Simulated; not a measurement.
# Phonon-limited resistivity of AlNi in the L11 ordering, part 2 of 5

Question: is the lattice of AlNi in the L11 ordering stable, and if so, what are its coupling constant and resistivity?

DFT LDA, scalar-relativistic, plane waves, PAW.

So far. Step 2 (Rough relaxation): The largest force is now zero by symmetry and the largest stress component 0.26 GPa. The relaxed cell has a = 2.679, c = 11.428 Å (conventional setting).

The structure was built from a prototype and need not be the compound's stable phase.

## (3) Relaxing cell and atoms

The structure is brought to rest under this functional.

Contents of input.yaml:

```yaml
crystal:
  lattice:
    - [3.4619636141, 1.5679429349, 1.5679429349]
    - [1.5679429349, 3.4619636141, 1.5679429349]
    - [1.5679429349, 1.5679429349, 3.4619636141]
  atoms:
    - { symbol: Al, position: [0.0, 0.0, 0.0] }
    - { symbol: Ni, position: [0.5, 0.5, 0.5] }
kpoints:
  mp_grid: { grid: [12, 12, 12] }
hamiltonian:
  xc: lda
scf:
  occupations: { method: gaussian, width: 0.1 }
output:
  forces: true
  stress: true
  eigenvalues: true
  write_density: true
  write_potential: true
  elf: true
  volumetric_format: npy
relax:
  adjacent_minimum: "off"
  f_tol: 0.005
  max_steps: 80
  cell: { stress_tol: 0.05 }
```

Started as:

```bash
$ dft run input.yaml --threads 4 --pin off --max-ram 8192MiB --backend cpu --events-out ev --progress --plain --runs-dir out
```

Numbers of over 12 decimals in the logs are rounded to 6 here.

What it wrote:

```text
[the first part of the log is left out]
  E_xc         = -125.937307
  E_vxc        = -141.354513  (∫ρ·V_xc dr)
  E_paw        = -2009.003093  (= ΣΔE_a)
  E_vpaw       = -534.159143  (= ΣTr[D̂ρ^β])
  E_aug_tail   = 0.000434  (compensation charges beyond the density's cutoff)
  E_ewald      = -2491.287891
  E_core_change = 0.489837  (= ΣΔE_core)
  E_smearing   = -0.003590  (= −TS)
  E_closure    = -0.000000  (closes the sum)
  Σ components = -6287.127179   (vs F -6287.127179, Δ=0.00e0)
[...]
--- Stress (GPa, compression-positive) ---
        0.013665       0.004477       0.004477
        0.004477       0.013665       0.004477
        0.004477       0.004477       0.013665
  P = ⅓ Tr σ = 0.0137 GPa (0.137 kbar)
--- Band table (eV; the first three rows and the last of 189) ---
[...]
--- Relaxed structure (3 steps of the walk, 3 accepted, 1 SCFs on fresh bases) ---
[...]
cell:  # Å, volume = 23.6114 Å³
    - [3.464117, 1.574601, 1.574601]
    - [1.574601, 3.464117, 1.574601]
    - [1.574601, 1.574601, 3.464117]
  atoms:
    - { symbol: Al, position: [0, 0, 0] }
    - { symbol: Ni, position: [0.500000, 0.500000, 0.500000] }
```

The job ended after 4.3 s (4 threads of Arm Neoverse V2, shared host; peak memory 0.37 GiB).

The steps of the relaxation:

```
step  energy less that of the first step (eV)  largest force component (eV/Å)  pressure (GPa)  volume (Å³)
   1                                   0.0000                          0.0000           -0.28        23.67
   2                                  -0.0003                          0.0000           -0.06        23.63
   3                                  -0.0003                          0.0000            0.02        23.61
   4                                  -0.0003                          0.0000            0.01        23.61
```

The log counts 1 steps on a newly chosen plane-wave basis, not all of them marked here; energy and pressure can jump at such steps.

```csv
"conventional cell, symmetrised",before,after,change
a (Å),2.679,2.672,-0.2 %
b (Å),2.679,2.672,-0.2 %
c (Å),11.428,11.455,+0.2 %
volume (Å³/atom),11.83,11.81,-0.2 %
```

The relaxed structure:

```
Al Ni
1.0
     3.46412    1.57460    1.57460
     1.57460    3.46412    1.57460
     1.57460    1.57460    3.46412
Al Ni
1 1
Cartesian
  0.0000 0.0000 0.0000
  3.3067 3.3067 3.3067
```

Numbers from this step:

```yaml
pressure: 0.01366 GPa
volume_per_atom: 11.81 Å³
```

Valence density in the ac plane of the conventional cell at fractional y = 0.000, with atoms of Al and Ni within 0.2 Å of it. It is the smooth field of the valence electrons, not physical close to the nuclei.

Values in e/Å³, 24 rows by 16 columns, each cell a mean:
```
 0  0  0  0  0  0  0  0  0  0  0  0  0  0  0  0
 0  0  0  0  0  0  0  0  0  0  0  0  0  0  0  0
 0  0  0  0  0  0  0  0  0  0  0  0  0  0  0  0
 0  0  0  0  0  0  1  1  1  1  1  0  0  0  0  0
 0  0  0  0  0  0  1  1  1  1  1  0  0  0  0  0
 0  0  0  0  0  0  0  0  0  0  0  0  0  0  0  0
 0  0  0  0  0  0  0  0  0  0  0  0  0  0  0  0
 0  0  0  0  0  0  0  0  0  0  0  0  0  0  0  0
 0  0  0  0  0  0  0  0  0  0  0  0  0  0  0  0
 0  0  0  0  0  0  0  0  0  0  0  0  0  0  0  0
 5  4  3  1  1  0  0  0  0  0  0  0  1  1  3  4
44 34 17  6  2  1  0  0  0  0  0  1  2  6 17 34
26 21 11  4  2  1  0  0  0  0  0  1  1  4 11 21
 2  1  1  1  0  0  0  0  0  0  0  0  0  1  1  1
 0  0  0  0  0  0  0  0  0  0  0  0  0  0  0  0
 0  0  0  0  0  0  0  0  0  0  0  0  0  0  0  0
 0  0  0  0  0  0  0  0  0  0  0  0  0  0  0  0
 0  0  0  0  0  0  0  0  0  0  0  0  0  0  0  0
 0  0  0  0  0  0  0  0  0  0  0  0  0  0  0  0
 0  0  0  0  0  0  1  1  1  1  1  0  0  0  0  0
 0  0  0  0  0  0  1  1  1  1  1  0  0  0  0  0
 0  0  0  0  0  0  0  0  0  0  0  0  0  0  0  0
 0  0  0  0  0  0  0  0  0  0  0  0  0  0  0  0
 0  0  0  0  0  0  0  0  0  0  0  0  0  0  0  0
```
Columns run along a (2.7 Å), rows up along c (11.5 Å), edges of the conventional cell, whose origin can differ from the input's. Atoms in or near the plane, at fractional coordinates: Al at (0.00, 0.00), Ni at (0.00, 0.50).

Electrostatic potential energy in the ac plane of the conventional cell at fractional y = 0.000, with atoms of Al and Ni within 0.2 Å of it. With pseudopotentials it is smooth inside the atoms' cores, unlike the true potential.

Ten even steps from '0' (-38 eV) to '9' (16 eV), each cell a mean:
```
8766678999876667
6777889999988777
9999998888899999
9999987656789999
9999987666789999
9999999888999999
9999988888889999
9998877666778899
9999887767788999
8899998888899998
2245789999987542
0000368999863000
0001479999974100
5567899999998765
9999988888889999
9998877666778899
9999887767788999
9999998888899999
9999998888899999
9999987656789999
9999987767789999
8889999999999988
6666789999987666
8876668898866678
```
Columns run along a (2.7 Å; values clipped at the 3rd and 97th percentile), rows up along c (11.5 Å), edges of the conventional cell, whose origin can differ from the input's. Atoms in or near the plane, at fractional coordinates: Al at (0.00, 0.00), Ni at (0.00, 0.50).

ELF in the ac plane of the conventional cell at fractional y = 0.000, with atoms of Al and Ni within 0.2 Å of it. It is the smooth field of the valence electrons, not physical close to the nuclei.

Ten even steps from '_' (0.04) to '@' (0.60), each cell a mean:
```
______::==##%%%%%%%%%%##==::____
******######**********######****
%%####**====----------====**####
++++==--::::::::::::::::::--==++
==------::::::::::::::::::------
==============++++++============
++++****####%%%%%%%%%%%%##****++
%%%%%%%%%%##********####%%%%%%%%
%%%%@@@@%%%%##**++**##%%@@@@@@%%
++++++****##############****++++
======------==++++++==------====
@@@@##++--::::--==--::::--++##%%
####**==--::::--==--::::--==**##
--------====++******++====------
****####%%%%##########%%%%####**
%%@@@@@@%%%%**++++++**##%%@@@@@@
########%%%%############%%######
==++++****##############****++++
----------------------------==--
====--::::::::::::::::::::::--==
**++++==--::::::::::::::--==++**
%%%%%%##**++==------==++**##%%%%
----==**##%%##############++==--
________--**%%%%@@%%%%**--______
```
Columns run along a (2.7 Å), rows up along c (11.5 Å), edges of the conventional cell, whose origin can differ from the input's. Atoms in or near the plane, at fractional coordinates: Al at (0.00, 0.00), Ni at (0.00, 0.50).

The largest force is now zero by symmetry and the largest stress component 0.014 GPa.

## (4) Tight relaxation

No force is left; the cell is relaxed once more with another smearing and tight thresholds.

Contents of input.yaml:

```yaml
crystal:
  lattice:
    - [3.4641173565, 1.574600646, 1.574600646]
    - [1.574600646, 3.4641173565, 1.574600646]
    - [1.574600646, 1.574600646, 3.4641173565]
  atoms:
    - { symbol: Al, position: [0.0, 0.0, 0.0] }
    - { symbol: Ni, position: [0.5, 0.5, 0.5] }
kpoints:
  mp_grid: { grid: [12, 12, 12] }
hamiltonian:
  xc: lda
scf:
  occupations: { method: methfessel_paxton, width: 0.2 }
output:
  forces: true
  stress: true
  eigenvalues: true
relax:
  adjacent_minimum: "off"
  f_tol: 0.001
  max_steps: 60
  cell: { stress_tol: 0.01 }
```

What it wrote:

```text
[the first part of the log is left out]
  E_xc         = -125.938940
  E_vxc        = -141.356672  (∫ρ·V_xc dr)
  E_paw        = -2009.005025  (= ΣΔE_a)
  E_vpaw       = -534.163129  (= ΣTr[D̂ρ^β])
  E_aug_tail   = 0.000434  (compensation charges beyond the density's cutoff)
  E_ewald      = -2491.378442
  E_core_change = 0.489837  (= ΣΔE_core)
  E_smearing   = 0.001122  (= −TS)
  E_closure    = -0.000000  (closes the sum)
  Σ components = -6287.125326   (vs F -6287.125326, Δ=0.00e0)
[...]
--- Stress (GPa, compression-positive) ---
       -0.000062       0.000082       0.000082
        0.000082      -0.000062       0.000082
        0.000082       0.000082      -0.000062
  P = ⅓ Tr σ = -0.0001 GPa (-0.001 kbar)
--- Band table (eV; the first three rows and the last of 189) ---
[...]
--- Relaxed structure (3 steps of the walk, 3 accepted, 1 SCFs on fresh bases) ---
[...]
cell:  # Å, volume = 23.6099 Å³
    - [3.463967, 1.574444, 1.574444]
    - [1.574444, 3.463967, 1.574444]
    - [1.574444, 1.574444, 3.463967]
  atoms:
    - { symbol: Al, position: [0, 0, 0] }
    - { symbol: Ni, position: [0.5, 0.5, 0.500000] }
```

The job ended after 3.4 s (4 threads; peak memory 0.37 GiB).

Little changed from the start: no atom moved by 0.005 Å and no cell edge by 0.1 %.

This step gave:

| Property | Result |
| --- | --- |
| pressure | -6.18e-5 GPa |
| volume per atom | 11.80 Å³ |

The largest force is now zero by symmetry and the largest stress component 8.2e-5 GPa, small enough for phonons.

## (5) Lattice stability: q 2×2×2, k 8×8×8

Couplings are defined for a stable lattice alone, so phonons come first.

Contents of input.yaml:

```yaml
crystal:
  lattice:
    - [3.463967224, 1.5744436559, 1.5744436559]
    - [1.5744436559, 3.463967224, 1.5744436559]
    - [1.5744436559, 1.5744436559, 3.463967224]
  atoms:
    - { symbol: Al, position: [0.0, 0.0, 0.0] }
    - { symbol: Ni, position: [0.5, 0.5, 0.5] }
kpoints:
  mp_grid: { grid: [8, 8, 8] }
hamiltonian:
  xc: lda
scf:
  occupations: { method: methfessel_paxton, width: 0.2 }
output:
  eigenvalues: true
phonons:
  method: dfpt
  qmesh: [2, 2, 2]
  temperatures: { t_max: 1000, t_step: 50 }
  qpath:
    path:
      - [[0.0, 0.0, 0.0], [0.5, 0.5, 0.5], [0.80611852, 0.19388148, 0.5]]
      - [[0.5, -0.19388148, 0.19388148], [0.5, 0.0, 0.0], [0.0, 0.0, 0.0], [0.34694074, -0.34694074, 0.0]]
      - [[0.65305926, 0.0, 0.34694074], [0.5, 0.0, 0.5], [0.0, 0.0, 0.0]]
    npoints: 10
```

What it wrote:

```text
[...]
Crystal: 2 atoms, lattice volume = 23.610 Å³
Basis set: ecut = 420 eV, 457 PW (Γ), exchange–correlation on 60×60×60 points (8 copies of the dense FFT grid, shifted against one another)
Bands: 15, of which v1, the nominal top of the filled ones, is band 11 counted from 1 (10 counted from 0)
Symmetry: 12 space group operations
k-points: 65 of 512
[...]
SCF iter   1: F=—  HF=-6287.125661 eV  |F-HF|=—  |Δ(HF+E_count)|=         —  Δρ=1.94e-2  dr2=4.60e-2  ethr=1.77e-3  ⟨swp⟩=4.2  Hψ=4427  notcnv=0
[...]
SCF iter   7: F=-6287.119366 eV  HF=-6287.119366 eV  |F-HF|=7.28e-12  |Δ(HF+E_count)|=  1.80e-10  S|Δr|=    0.00e0  Δρ=2.30e-7  dr2=3.87e-12  ethr=1.00e-12  ⟨swp⟩=4.9  Hψ=5063  notcnv=0
SCF 1 converged in 7 iterations: F = -6287.119366 eV  dr2 = 3.87e-12
[...]
phonons: the bands overlap, so this run is a metal and interpolates without the dipole-dipole term. If the crystal is really an insulator or semiconductor, its LO-TO splitting is missing
NSCF: frozen V_eff on 65 k-points
[...]
DFPT response loops at q = (0, 0, 0) (fractional): preconditioner auto → Kerker (q_TF=auto, 2.676 Å⁻¹) (partly filled bands, converged f_vac=0.000); β = 1.00, the filter's whole step (`scf.mixing.beta` (0.50) is not read by the response loops under this deck's `scf.mixing.preconditioner`; to damp them name `kerker` or `kerker_dos`, under which they read `scf.mixing.beta`, and type it under 1.00, their step now; both keys bind the ground state too); Broyden in place of MSR1
[...]
SCF converged after 7 iterations
Stability not checked: this state was not tested for a lower state beside it, because cold or Methfessel-Paxton smearing, or corrected tetrahedra, fill the levels in a way that the test cannot read (fill_not_monotonic; see scf.lower_state_search)
Free energy (F): -6287.119366 eV
[...]
Internal energy: -6287.122324 eV  (E = F + TS)
E sigma→0 (E₀):  -6287.120105 eV
Entropy (-TS):   0.002958 eV (1.479 meV/atom)
Fermi energy:    13.775012 eV
[...]
--- Band table (eV; the first three rows and the last of 65) ---
  k-point 0: bands = [... 7 lower, 11.8221, 11.9246, 12.2946, 12.2946, 16.5414, 28.3143, 28.3143, 28.9077]
  k-point 1: bands = [... 7 lower, 11.7083, 11.9897, 12.2475, 13.2326, 16.8497, 24.0144, 26.4799, 28.2308]
  k-point 2: bands = [... 7 lower, 11.4088, 12.0873, 12.4705, 14.3214, 17.6001, 19.7777, 24.8388, 25.1088]
  k-point 64: bands = [... 7 lower, 11.8189, 11.8189, 12.3602, 12.3602, 23.4844, 27.1384, 27.1384, 27.9084]
--- Phonons (Γ-DFPT): 2 representative perturbations + reference (Σ response iterations 6) ---
  ASR residual: 2.092e-5 → 0.000e0 eV/Å²; symmetrization residual: 3.671e-6 eV/Å²
  ASR residual per site (eV/Å²): 1.72e-6 2.09e-5
  Γ frequencies (cm⁻¹): 0.00 0.00 0.00 201.69 201.69 363.17
--- Phonons (arbitrary-q DFPT): 4 irreducible q on the 2×2×2 mesh ---
  q = [0.0000, 0.0000, 0.0000] (star 1, of the zone-centre solve; hermiticity 1.52e-6, symmetrization 1.06e-13): -0.00 -0.00 0.00 201.69 201.69 363.17
  q = [0.0000, 0.0000, -0.5000] (star 3, 4 solved perturbations in 820 linear systems a pass and spin channel, the states on 260 of 512 k-point pairs; hermiticity 6.98e-8, symmetrization 4.12e-13): 148.60 192.69 216.01 272.94 299.53 419.28
[...]
q = [-0.5000, -0.5000, -0.5000] (star 1, 2 solved perturbations on 150 of 512 k-point pairs; hermiticity 6.22e-13, symmetrization 7.38e-13): 98.27 98.27 179.54 179.54 224.67 351.36
  sum rule: each row above includes the acoustic sum rule's correction from the zone centre's row sums; it moved no ω² by more than (0.43 cm⁻¹)²
  mesh force constants: q→R imaginary residual 1.78e-17; ASR residual 2.092e-5 → 0.000e0 eV/Å²; symmetrization residual 5.329e-15 eV/Å²
  interpolated dispersion: 73 rows × 6 modes
  density of states and harmonic sums: on the 28×28×28 q-mesh, interpolated from the force constants of a 2×2×2 supercell (no non-analytic term)
  largest difference from the sums on the solved wave vectors: F 5.71e-2 eV, S 8.94e-5 and C_V 3.23e-5 eV/K
  zero-point energy: 0.088247 eV/cell   skipped modes (ω ≤ 0): 3   left out of the sums: 2.28e-5 of the cell's modes: C_V's classical limit lies that fraction below 3 k_B per atom; for a crystal, a wire or a layer, F and S can be off by more, and a phonons.interpolated_qmesh denser along its periods is the remedy for the sampling
```

Elapsed: 26 s, on 4 threads; peak memory 0.58 GiB; 1.7 min of CPU time.

The column dr2 measures how far the density is from self-consistency, as an energy; F and HF (Harris–Foulkes) agree once it is small.

This step gave:

* zero point energy: 0.08825 eV/cell
* share of imaginary modes in the plain interpolation between solved wavevectors: 0
* highest frequency, solved or plainly interpolated: 425.8 cm⁻¹
* Debye temperature (second moment): 474 K

Solved on the 2×2×2 mesh alone; all other wavevectors are interpolated. Phonon branches along the path, in cm⁻¹:

```
     point  branch 1  branch 2  branch 3  branch 4  branch 5  branch 6
         Γ         0         0         0       202       202       363
   halfway        66        66       153       192       192       360
         T        98        98       180       180       225       351
   halfway       132       135       210       244       331       334
        H2       152       184       200       307       354       388
jump to H0       152       184       200       307       354       388
   halfway       152       194       205       301       324       401
         L       149       193       216       273       300       419
   halfway       113       122       162       236       321       341
         Γ         0         0         0       202       202       363
   halfway       103       146       177       266       333       345
        S0       152       187       198       307       360       383
jump to S2       152       187       198       307       360       383
   halfway       139       156       201       307       319       415
         F       128       134       203       279       325       426
   halfway        96       105       176       243       323       342
         Γ         0         0         0       202       202       363
```

The phonon branches as a text plot (rows in cm⁻¹; labels by their first letter):

```
    417 |                   ****                    ******
    399 |             **  **    *                  *
    381 |            *  **                     ****       *
    364 |****       *   **       *   *****   **  **        *   **
    346 |    *****     *  *       ***     ***   *  *        ***
    328 |         *****          **         ****     ********
    310 |              *****   **          *   ******
    293 |         *   *    ****    *         **      *       *
    275 |            *       ***          * *         ****
    257 |        *  *           *   *                     **  *
    240 |       *  *             **      * *                **
    222 |     **  *          ***   ***    *                   **
    204 |**  *  *************   *    *****     ************    **
    186 |  ******       **********           **** *        *
    169 |   *         **          *         ***    **       *
    151 |  *        **************         **   ******       *
    133 |         **             * *      *    *     *****    *
    115 |       ***               * *      * **           **
     98 | *  ****                  *     ** *               ** *
     80 |   *                       **     *                 **
     62 |  *                             **                   *
     44 | *                          ** **                     **
     27 |*                            * *                       *
      9 |*                             *
         Γ    T        H|H    L        Γ         S|S   F        Γ
```

Lowest modes at the softest wavevector of the mesh. Modes at q = (0.500, 0.500, 0.500), with each element's share of the kinetic energy:

```csv
mode,frequency (cm⁻¹),Al %,Ni %
1,98.3,0,100
2,98.3,0,100
3,179.5,100,0
4,179.5,100,0
5,224.7,0,100
6,351.4,100,0
```

Displacements in mode 1 (98.3 cm⁻¹), the largest set to 1, in the home cell (x, y, z of the real part, then of the imaginary part):
```
Al1  0.00  0.00  0.00  0.00  0.00  0.00
Ni2  0.69  0.31 -1.00 -0.12  0.16 -0.04
```

Displacements in mode 3 (179.5 cm⁻¹), the largest set to 1, in the home cell:
```
Al1  0.00  1.00 -1.00
Ni2  0.00  0.00  0.00
```

Among the solved wavevectors the lowest mode, translations apart, is 98.3 cm⁻¹, so these are real on this k mesh.

[end of part 2 of 5]

[Logs are printed without paths, hosts, clocks, repeated set-up lines and the standing remarks that a program may print on its own settings, such as how far it seeks lower states.]

[Hosts, paths, dates, database ids (printed as entryN), source tags and the programs' standing remarks are cut or masked in the printed files.]
